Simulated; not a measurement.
## Offsets and T(E) for GaN/AlN

Is the second crystal in GaN/AlN a barrier for electrons, for holes, or both? The lead is GaN wurtzite(0001) and the layer set into it AlN wurtzite(0001), on a common net of side 3.22 Å (+0.0 % and +2.9 % against typed lattice constants near PBE's). Layer spacings come from each crystal relaxed along the normal on that net, and the joins take bond lengths estimated from both crystals. The first steps treat the bulk crystals alone. PBEsol has lattice constants of its own, so the true strain differs.

Program: an electronic-structure code. Level of theory: PBEsol DFT, plane waves, PAW files, in the first sound run; inputs show where later runs differ. Results are calculated unless marked as measured.

**1. The structure**

The structure is hexagonal, space group P6_3mc (No. 186). The conventional cell has a = 3.220 Å, b = 3.220 Å, c = 5.240 Å, α = 90.00°, β = 90.00°, γ = 120.00°. Nearest to Ga lie 4 N at 1.97 to 1.98 Å. N has 4 Ga at 1.97 to 1.98 Å nearest. Farther neighbours and most contacts between anions are not listed.

As a file:

```cif
data_structure
_symmetry_space_group_name_H-M 'P6_3mc'
_symmetry_Int_Tables_number 186
_cell_length_a 3.2200
_cell_length_b 3.2200
_cell_length_c 5.2400
_cell_angle_alpha 90.000
_cell_angle_beta 90.000
_cell_angle_gamma 120.000
_cell_volume 47.05
loop_
_atom_site_label
_atom_site_type_symbol
_atom_site_symmetry_multiplicity
_atom_site_Wyckoff_symbol
_atom_site_fract_x
_atom_site_fract_y
_atom_site_fract_z
_atom_site_occupancy
Ga1 Ga 2 b 0.33333 0.66667 0.00000 1
N1 N 2 b 0.33333 0.66667 0.37700 1
```

**2. Relaxing along the normal, strain 0, crystal GaN wurtzite(0001)**

The crystal is held to the common net and relaxed along the normal.

File input.yaml:

```yaml
crystal:
  lattice:
    - [3.22, 0.0, 0.0]
    - [-1.61, 2.7886018002, 0.0]
    - [0.0, 0.0, 5.24]
  atoms:
    - { symbol: Ga, position: [0.3333333333, 0.6666666667, 0.0] }
    - { symbol: "N", position: [0.3333333333, 0.6666666667, 0.377] }
    - { symbol: Ga, position: [0.6666666667, 0.3333333333, 0.5] }
    - { symbol: "N", position: [0.6666666667, 0.3333333333, 0.877] }
kpoints:
  mp_grid: { grid: [8, 8, 4] }
scf:
  occupations: { method: fixed }
  max_iter: 120
hamiltonian:
  xc: pbesol
output: {}
relax:
  f_tol: 0.01
  max_steps: 40
  cell: { fix: [a, b, angles] }
```

Run with:

```sh
$ dft run input.yaml --threads 8 --pin off --max-ram 16384MiB --backend cpu --events-out ev --progress --plain --runs-dir out
```

Numbers of over 12 decimals in the logs are rounded to 6 here.

Output:

```text
Engine: dft, x86_64-unknown-linux-gnu
Pseudopotentials: kind: paw
Pseudopotential: Ga, paw, valence charge 13, recommended cutoff 420 eV (normal), Ga.paw
Pseudopotential: N, paw, valence charge 5, recommended cutoff 420 eV (normal), N.paw
Functional definition: PBEsol
  exchange = pbesol_x
  correlation = pbesol_c
Crystal: 4 atoms, lattice volume = 47.052 Å³
Basis set: ecut = 420 eV, 941 PW (Γ), exchange–correlation on 48×48×72 points (8 copies of the dense FFT grid, shifted against one another)
Bands: 22, of which v1, the nominal top of the filled ones, is band 18 counted from 1 (17 counted from 0)
Symmetry: 12 space group operations
Space group: P63mc (ITA 186), of the structure as read, at distance tolerance 3.6e-5 Å
k-points: 30 of 256 (time reversal used)
Non-local potential: Ga, projectors of the file, l = 0: 2, l = 1: 2, l = 2: 3, l = 3: 1
Non-local potential: N, projectors of the file, l = 0: 2, l = 1: 2, l = 2: 1
PAW form: soft (Blöchl's): semilocal exchange-correlation on the pseudo side does not see the compensation charge
PAW frozen core: Ga, regenerated for the run's functional, and the local potential with it (the file was generated under x = pbe(κ = 0.804, μ = 0.219515), c = pbe(β = 0.066725))
PAW frozen core: N, regenerated for the run's functional, and the local potential with it (the file was generated under x = pbe(κ = 0.804, μ = 0.219515), c = pbe(β = 0.066725))
PAW one-centre angular grid: Ga, 590 points (default); XC on 64 Gauss nodes
PAW one-centre angular grid: N, 110 points (default); XC on 64 Gauss nodes
Initial density: superposition of atomic densities (neutral atoms: chi_scale 0, normalization atom), corrected by the library's trained network
Initial wavefunctions: pseudopotential atomic-orbital guess
Functional: x = pbesol(κ = 0.804, μ = 0.123457), c = pbesol(β = 0.046)
SCF iter   1: F=—  HF=-8245.684605 eV  |F-HF|=—  |Δ(HF+E_count)|=         —  Δρ=1.27e-2  dr2=7.46e-2  ethr=1.77e-3  ⟨swp⟩=4.1  Hψ=2316  notcnv=0  defer=21
preconditioner: auto → Resta (q_TF=auto, 2.609 Å⁻¹)  ε∞=5.0  [insulator: Δε(μ)=1.562 eV  Ē_g=16.267 eV  n_scr=22 (ndim 8)  ℏωp=32.5 eV  f_vac=0.011  ε∞_Penn≈5.0]
SCF iter   2: F=—  HF=-8245.663769 eV  |F-HF|=—  |Δ(HF+E_count)|=   2.08e-2  Δρ=1.79e-3  dr2=1.50e-3  ethr=2.07e-4  ⟨swp⟩=2.0  Hψ=1065  notcnv=0  defer=60
SCF iter   3: F=—  HF=-8245.663620 eV  |F-HF|=—  |Δ(HF+E_count)|=   1.48e-4  Δρ=8.91e-4  dr2=2.89e-4  ethr=4.16e-6  ⟨swp⟩=2.1  Hψ=909  notcnv=0  defer=60
SCF iter   4: F=—  HF=-8245.663650 eV  |F-HF|=—  |Δ(HF+E_count)|=   2.92e-5  Δρ=1.90e-4  dr2=1.82e-5  ethr=8.03e-7  ⟨swp⟩=2.1  Hψ=1204  notcnv=0  defer=14
SCF iter   5: F=—  HF=-8245.663622 eV  |F-HF|=—  |Δ(HF+E_count)|=   2.78e-5  Δρ=1.10e-4  dr2=3.78e-6  ethr=5.05e-8  ⟨swp⟩=2.0  Hψ=1196  notcnv=0
SCF iter   6: F=—  HF=-8245.663624 eV  |F-HF|=—  |Δ(HF+E_count)|=   2.66e-6  Δρ=1.65e-5  dr2=1.04e-7  ethr=1.05e-8  ⟨swp⟩=2.5  Hψ=1196  notcnv=0
SCF iter   7: F=-8245.663624 eV  HF=-8245.663624 eV  |F-HF|=6.76e-9  |Δ(HF+E_count)|=   6.50e-8  Δρ=3.35e-6  dr2=4.82e-9  ethr=2.78e-10  ⟨swp⟩=4.0  Hψ=2081  notcnv=0
SCF 1 converged in 7 iterations: F = -8245.663624 eV  dr2 = 4.82e-9
  greatest PAW one-centre occupation: 0.995 electrons in one spin orbital (limit 2), on the Ga atom at site 0 (counted from 0), in its partial waves of l = 2
relax step   1: F+E_penalty+E_count = -8245.66362441 eV  Δ(F+E_penalty+E_count) = +0.000e0 eV  max|allowed force component| = 5.580e-3 eV/Å  Δτ_max = 0.0000 Å  P = -5.935 GPa  Ω = 47.052 Å³  fix = [a, b, alpha, beta, gamma]  reactions: a -6.022, b -6.022 GPa  (7 SCF iters, dr2 threshold 1.00e-7 eV, accepted)
Crystal: 4 atoms, lattice volume = 46.458 Å³
Initial density: handed on by an earlier stage of this run
Initial wavefunctions: those handed on with the density
iter 1 solved again at ethr=9.70e-6 eV; its pass at ethr=3.10e-3 eV (dr2=3.49e-3 eV) is discarded
SCF iter   1: F=—  HF=-8245.679327 eV  |F-HF|=—  |Δ(HF+E_count)|=         —  Δρ=3.05e-3  dr2=3.67e-3  ethr=9.70e-6  ⟨swp⟩=1.9  Hψ=3424  notcnv=0  defer=30
automatic band count: iteration 1 solves 21 bands in place of 22: the levels show a gap, and the empty bands left out lie too high to hold charge; the band table lists the bands solved (type scf.n_extra_bands for more)
preconditioner: auto → Resta (q_TF=auto, 2.615 Å⁻¹)  ε∞=5.2  [insulator: Δε(μ)=1.764 eV  Ē_g=15.877 eV  n_scr=22 (ndim 8)  ℏωp=32.7 eV  f_vac=0.007  ε∞_Penn≈5.2]
SCF iter   2: F=—  HF=-8245.678362 eV  |F-HF|=—  |Δ(HF+E_count)|=   9.64e-4  Δρ=1.09e-3  dr2=3.10e-4  ethr=9.70e-6  ⟨swp⟩=2.0  Hψ=868  notcnv=0  defer=30
SCF iter   3: F=—  HF=-8245.678306 eV  |F-HF|=—  |Δ(HF+E_count)|=   5.59e-5  Δρ=4.79e-4  dr2=7.55e-5  ethr=8.61e-7  ⟨swp⟩=1.5  Hψ=913  notcnv=0  defer=5
SCF iter   4: F=—  HF=-8245.678303 eV  |F-HF|=—  |Δ(HF+E_count)|=   2.80e-6  Δρ=1.02e-4  dr2=4.53e-6  ethr=2.10e-7  ⟨swp⟩=2.3  Hψ=1161  notcnv=0  defer=29
SCF iter   5: F=—  HF=-8245.678301 eV  |F-HF|=—  |Δ(HF+E_count)|=   2.25e-6  Δρ=5.62e-5  dr2=1.01e-6  ethr=1.26e-8  ⟨swp⟩=2.0  Hψ=1166  notcnv=0  defer=29
SCF iter   6: F=-8245.678301 eV  HF=-8245.678301 eV  |F-HF|=6.00e-8  |Δ(HF+E_count)|=   2.20e-7  Δρ=1.44e-5  dr2=8.61e-8  ethr=1.11e-9  ⟨swp⟩=4.0  Hψ=2370  notcnv=0
SCF 2 converged in 6 iterations: F = -8245.678301 eV  dr2 = 8.61e-8
  greatest PAW one-centre occupation: 0.995 electrons in one spin orbital (limit 2), on the Ga atom at site 2 (counted from 0), in its partial waves of l = 2
relax step   2: F+E_penalty+E_count = -8245.67830148 eV  Δ(F+E_penalty+E_count) = -1.468e-2 eV  max|allowed force component| = 2.450e-2 eV/Å  Δτ_max = 0.0061 Å  P = -3.765 GPa  Ω = 46.458 Å³  energy of the carried Pulay correction = +1.896e-3 eV  fix = [a, b, alpha, beta, gamma]  reactions: a -4.988, b -4.988 GPa  (6 SCF iters, dr2 threshold 4.00e-7 eV, accepted)
Crystal: 4 atoms, lattice volume = 46.306 Å³
iter 1 solved again at ethr=6.25e-7 eV; its pass at ethr=3.10e-3 eV (dr2=2.25e-4 eV) is discarded
SCF iter   1: F=—  HF=-8245.679453 eV  |F-HF|=—  |Δ(HF+E_count)|=         —  Δρ=7.41e-4  dr2=2.38e-4  ethr=6.25e-7  ⟨swp⟩=2.0  Hψ=3047  notcnv=0  defer=30
automatic band count: iteration 1 solves 21 bands in place of 22: the levels show a gap, and the empty bands left out lie too high to hold charge; the band table lists the bands solved (type scf.n_extra_bands for more)
preconditioner: auto → Resta (q_TF=auto, 2.616 Å⁻¹)  ε∞=5.2  [insulator: Δε(μ)=1.760 eV  Ē_g=15.897 eV  n_scr=22 (ndim 8)  ℏωp=32.7 eV  f_vac=0.008  ε∞_Penn≈5.2]
SCF iter   2: F=—  HF=-8245.679375 eV  |F-HF|=—  |Δ(HF+E_count)|=   7.81e-5  Δρ=2.46e-4  dr2=1.85e-5  ethr=6.25e-7  ⟨swp⟩=2.0  Hψ=809  notcnv=0  defer=30
SCF iter   3: F=—  HF=-8245.679372 eV  |F-HF|=—  |Δ(HF+E_count)|=   2.61e-6  Δρ=1.17e-4  dr2=5.00e-6  ethr=5.14e-8  ⟨swp⟩=1.0  Hψ=630  notcnv=0  defer=30
SCF iter   4: F=-8245.679372 eV  HF=-8245.679372 eV  |F-HF|=2.81e-7  |Δ(HF+E_count)|=   1.96e-7  Δρ=2.35e-5  dr2=2.39e-7  ethr=1.11e-9  ⟨swp⟩=3.1  Hψ=2877  notcnv=0
SCF 3 converged in 4 iterations: F = -8245.679372 eV  dr2 = 2.39e-7
relax step   3: F+E_penalty+E_count = -8245.67937163 eV  Δ(F+E_penalty+E_count) = -1.070e-3 eV  max|allowed force component| = 1.445e-2 eV/Å  Δτ_max = 0.0010 Å  P = -3.183 GPa  Ω = 46.306 Å³  energy of the carried Pulay correction = +2.386e-3 eV  fix = [a, b, alpha, beta, gamma]  reactions: a -4.741, b -4.741 GPa  (4 SCF iters, dr2 threshold 4.00e-7 eV, accepted)
[...]
relax step   4: F+E_penalty+E_count = -8245.67938209 eV  Δ(F+E_penalty+E_count) = -1.046e-5 eV  max|allowed force component| = 8.175e-3 eV/Å  Δτ_max = 0.0003 Å  P = -3.185 GPa  Ω = 46.307 Å³  energy of the carried Pulay correction = +2.383e-3 eV  fix = [a, b, alpha, beta, gamma]  reactions: a -4.760, b -4.760 GPa  (4 SCF iters, dr2 threshold 1.30e-8 eV, accepted)
[...]
relax step   5: F+E_penalty+E_count = -8245.67713709 eV  Δ(F+E_penalty+E_count) = +2.245e-3 eV  max|allowed force component| = 8.671e-3 eV/Å  Δτ_max = 0.0000 Å  P = -3.249 GPa  Ω = 46.307 Å³  fix = [a, b, alpha, beta, gamma]  reactions: a -4.800, b -4.800 GPa  stress off target by 1.47e-1 GPa on what of the cell is left free  SCF on the basis re-selected at this cell (its energy is not comparable with the rows above)  (6 SCF iters)
[...]
relax step   6: F+E_penalty+E_count = -8245.67718640 eV  Δ(F+E_penalty+E_count) = -4.931e-5 eV  max|allowed force component| = 5.105e-5 eV/Å  Δτ_max = 0.0003 Å  P = -3.201 GPa  Ω = 46.295 Å³  energy of the carried Pulay correction = +3.925e-5 eV  fix = [a, b, alpha, beta, gamma]  reactions: a -4.802, b -4.802 GPa  (3 SCF iters, dr2 threshold 5.37e-8 eV, accepted)
iter 1 solved again at ethr=2.36e-8 eV; its pass at ethr=3.10e-3 eV (dr2=8.48e-6 eV) is discarded
SCF iter   1: F=—  HF=-8245.677154 eV  |F-HF|=—  |Δ(HF+E_count)|=         —  Δρ=1.14e-5  dr2=4.57e-8  ethr=2.36e-8  ⟨swp⟩=3.1  Hψ=4298  notcnv=0  defer=57
preconditioner: auto → Resta (q_TF=auto, 2.616 Å⁻¹)  ε∞=5.0  [insulator: Δε(μ)=1.755 eV  Ē_g=16.396 eV  n_scr=22 (ndim 8)  ℏωp=32.7 eV  f_vac=0.008  ε∞_Penn≈5.0]
SCF iter   2: F=—  HF=-8245.677137 eV  |F-HF|=—  |Δ(HF+E_count)|=   1.72e-5  Δρ=6.30e-6  dr2=1.53e-8  ethr=1.27e-10  ⟨swp⟩=2.6  Hψ=1140  notcnv=0  defer=14
SCF iter   3: F=—  HF=-8245.677137 eV  |F-HF|=—  |Δ(HF+E_count)|=  8.55e-10  Δρ=1.55e-6  dr2=9.08e-10  ethr=4.26e-11  ⟨swp⟩=2.0  Hψ=1110  notcnv=0  defer=14
SCF iter   4: F=—  HF=-8245.677137 eV  |F-HF|=—  |Δ(HF+E_count)|=  2.04e-10  Δρ=6.04e-7  dr2=1.50e-10  ethr=2.52e-12  ⟨swp⟩=2.0  Hψ=1188  notcnv=0  defer=14
SCF iter   5: F=-8245.677137 eV  HF=-8245.677137 eV  |F-HF|=9.09e-12  |Δ(HF+E_count)|=  1.46e-11  Δρ=2.19e-7  dr2=1.85e-11  ethr=1.00e-12  ⟨swp⟩=4.0  Hψ=2404  notcnv=0
SCF 7 converged in 5 iterations: F = -8245.677137 eV  dr2 = 1.85e-11
relax step   7: F+E_penalty+E_count = -8245.67713699 eV  Δ(F+E_penalty+E_count) = +4.941e-5 eV  max|allowed force component| = 4.563e-5 eV/Å  Δτ_max = 0.0000 Å  P = -3.202 GPa  Ω = 46.295 Å³  fix = [a, b, alpha, beta, gamma]  reactions: a -4.802, b -4.802 GPa  stress off target by 8.72e-4 GPa on what of the cell is left free  SCF on the basis re-selected at this cell (its energy is not comparable with the rows above)  (5 SCF iters)
basis re-selected at this cell: Δ(F+E_penalty+E_count) = +4.941e-5 eV, ΔP = -0.001 GPa vs the last step (what re-selecting the basis moved, of the pressure what is left beyond the Pulay correction that the steps carried, after the strain that the cell walked since its last selection, with what the two solves' SCF thresholds leave and, on support functions, any second-order correction that the steps lacked; it is no m [...]
SCF converged after 5 iterations
Free energy (F): -8245.677137 eV
Harris-Foulkes:  -8245.677137 eV  (|F-HF|=9.09e-12)
Internal energy: -8245.677137 eV  (E = F + TS)
E sigma→0 (E₀):  -8245.677137 eV
Fermi energy:    9.382296 eV
--- Per-component energies (eV) ---
  E_band       = -21.586915
  E_kinetic    = 492.090842
  E_local      = -3925.975419  (includes V_loc(G=0)·N_el)
  E_nonlocal   = 950.992592
  E_hartree    = 1801.564067
  E_xc         = -254.840442
  E_vxc        = -267.030278  (∫ρ·V_xc dr)
  E_paw        = -4152.212555  (= ΣΔE_a)
  E_vpaw       = -874.792844  (= ΣTr[D̂ρ^β])
  E_aug_tail   = 0.000093  (compensation charges beyond the density's cutoff)
  E_ewald      = -3159.078468
  E_core_change = 1.782153  (= ΣΔE_core)
  E_smearing   = -0.000000  (= −TS)
  E_closure    = 0.000000  (closes the sum)
  Σ components = -8245.677137   (vs F -8245.677137, Δ=0.00e0)
--- Forces (eV/Å), atoms counted from 1 ---
  atom   1  Ga     0.00000000    -0.00000000     0.00004601
  atom   2  N      0.00000000    -0.00000000    -0.00004526
  atom   3  Ga    -0.00000000     0.00000000     0.00004601
  atom   4  N     -0.00000000     0.00000000    -0.00004526
  max |Σ_I F_I| component: 1.50e-6 eV/Å
--- Stress (GPa, compression-positive) ---
       -4.802294      -0.000000       0.000000
        0.000000      -4.802294       0.000000
        0.000000       0.000000      -0.000872
  P = ⅓ Tr σ = -3.2018 GPa (-32.018 kbar)
--- Relaxed structure (5 steps of the walk, 5 accepted, 2 SCFs on fresh bases) ---
  F+E_penalty+E_count = -8245.67713699 eV   max|allowed force component| = 4.563e-5 eV/Å   (the final SCF, on the basis selected at the relaxed cell)
  cell:  # Å, volume = 46.2947 Å³
    - [3.220000, 0, 0]
    - [-1.610000, 2.788602, 0]
    - [0, 0, 5.155720]
  atoms:
    - { symbol: Ga, position: [0.333333, 0.666667, -0.00125027] }
    - { symbol: N, position: [0.333333, 0.666667, 0.378250] }
    - { symbol: Ga, position: [0.666667, 0.333333, 0.498750] }
    - { symbol: N, position: [0.666667, 0.333333, 0.878250] }
```

The job ended after 5.6 s (8 threads of Intel Xeon at 2.70GHz, shared host; peak memory 0.46 GiB).

Relaxation path:

```
step  energy less that of the first step (eV)  largest force component (eV/Å)  pressure (GPa)  volume (Å³)
   1                                   0.0000                          0.0056           -5.93        47.05
   2                                  -0.0147                          0.0245           -3.76        46.46
   3                                  -0.0157                          0.0144           -3.18        46.31
   4                                  -0.0158                          0.0082           -3.18        46.31
  5*                                  -0.0135                          0.0087           -3.25        46.31
   6                                  -0.0136                          0.0001           -3.20        46.29
  7*                                  -0.0135                          0.0000           -3.20        46.29
```

Relaxation steps marked * repeat the geometry before them on a plane-wave basis chosen anew for their cell, so energy and pressure can jump there.

Forces are held to the 12 operations that the run works with; a distortion that breaks them can't arise in this run.

```
conventional cell, symmetrised  before  after  change
                         a (Å)   3.220  3.220  +0.0 %
                         b (Å)   3.220  3.220  +0.0 %
                         c (Å)   5.240  5.156  -1.6 %
              volume (Å³/atom)   11.76  11.57  -1.6 %
```

Final coordinates:

```xyz
4
Lattice="3.2200 0.0000 0.0000 -1.6100 2.7886 0.0000 0.0000 0.0000 5.1557" Properties=species:S:1:pos:R:3 pbc="T T T"
Ga    0.0000    1.8591   -0.0064
N     0.0000    1.8591    1.9502
Ga    1.6100    0.9295    2.5714
N     1.6100    0.9295    4.5280
```

Numbers from this step:

```yaml
free_energy: -8245.6771 eV
fermi_energy: 9.382 eV
pressure: -3.202 GPa
```

The relaxation ends with a largest force component of 4.6e-5 eV/Å.

**3. The bulk crystal and its band edges, strain 0, crystal GaN wurtzite(0001)**

The band edges of this cell are searched, off the mesh as well.

File input.yaml:

```yaml
crystal:
  lattice:
    - [3.22, 0.0, 0.0]
    - [-1.61, 2.7886018002, 0.0]
    - [0.0, 0.0, 5.1557198826]
  atoms:
    - { symbol: Ga, position: [0.3333333333, 0.6666666667, -0.0012502698] }
    - { symbol: "N", position: [0.3333333333, 0.6666666667, 0.3782502698] }
    - { symbol: Ga, position: [0.6666666667, 0.3333333333, 0.4987497302] }
    - { symbol: "N", position: [0.6666666667, 0.3333333333, 0.8782502698] }
kpoints:
  mp_grid: { grid: [12, 12, 6] }
  band_path: { path: [VBM, CBM], npoints: 24 }
scf:
  occupations: { method: fixed }
  max_iter: 120
hamiltonian:
  xc: pbesol
output:
  eigenvalues: true
checkpoint:
  write: GaN.run
  compress: false
  write_wavefunctions: false
```

Output:

```text
[...]
Crystal: 4 atoms, lattice volume = 46.295 Å³
Basis set: ecut = 420 eV, 929 PW (Γ)
Bands: 22, of which v1, the nominal top of the filled ones, is band 18 counted from 1 (17 counted from 0)
Symmetry: 12 space group operations
[...]
k-points: 76 of 864 (time reversal used)
[...]
SCF iter   1: F=—  HF=-8245.698290 eV  |F-HF|=—  |Δ(HF+E_count)|=         —  Δρ=1.26e-2  dr2=7.23e-2  ethr=1.77e-3  ⟨swp⟩=4.2  Hψ=5848  notcnv=0  defer=74
[...]
SCF iter   7: F=-8245.677858 eV  HF=-8245.677858 eV  |F-HF|=6.00e-9  |Δ(HF+E_count)|=   7.73e-8  Δρ=3.20e-6  dr2=4.67e-9  ethr=2.78e-10  ⟨swp⟩=3.9  Hψ=5168  notcnv=0
SCF 1 converged in 7 iterations: F = -8245.677858 eV  dr2 = 4.67e-9
[...]
NSCF: frozen V_eff on 28 k-points
[...]
SCF converged after 7 iterations
Free energy (F): -8245.677858 eV
[...]
Internal energy: -8245.677858 eV  (E = F + TS)
E sigma→0 (E₀):  -8245.677858 eV
Fermi energy:    9.381891 eV
[...]
--- Band table (eV; the first three rows and the last of 76) ---
  k-point 0: bands = [... 14 lower, 8.2495, 9.3243, 9.3243, 9.3819, 11.1375, 13.2587, 18.4966, 18.9222]
  k-point 1: bands = [... 14 lower, 8.3184, 8.5622, 9.2497, 9.2497, 11.8323, 13.3282, 18.2926, 18.9520]
  k-point 2: bands = [... 14 lower, 8.5084, 8.5084, 9.0465, 9.0465, 12.8034, 13.4649, 17.8647, 18.3004]
  k-point 75: bands = [... 14 lower, 5.1706, 5.1706, 7.9781, 7.9781, 15.7100, 15.7100, 16.5952, 16.5952]
```

The job ended after 3 s (8 threads; peak memory 0.49 GiB).

This step gave:

* free energy: -8245.6779 eV
* gap on the k-mesh: 1.756 eV
* gap on path: 1.756 eV, by band count; negative where bands overlap
* edge places on path: 0, 0 1/A along the path

Levels at VBM (eV): -6.99, -1.13, -1.13, -0.06, -0.06, 0.00, 1.76, 3.88.

The searched edges give 1.76 eV, as on the mesh.

(Continued in part 2 of 5.)

[Logs are printed without paths, hosts, clocks, repeated set-up lines and the standing remarks that a program may print on its own settings, such as how far it seeks lower states.]

[Hosts, paths, dates, database ids (printed as entryN), source tags and the programs' standing remarks are cut or masked in the printed files.]
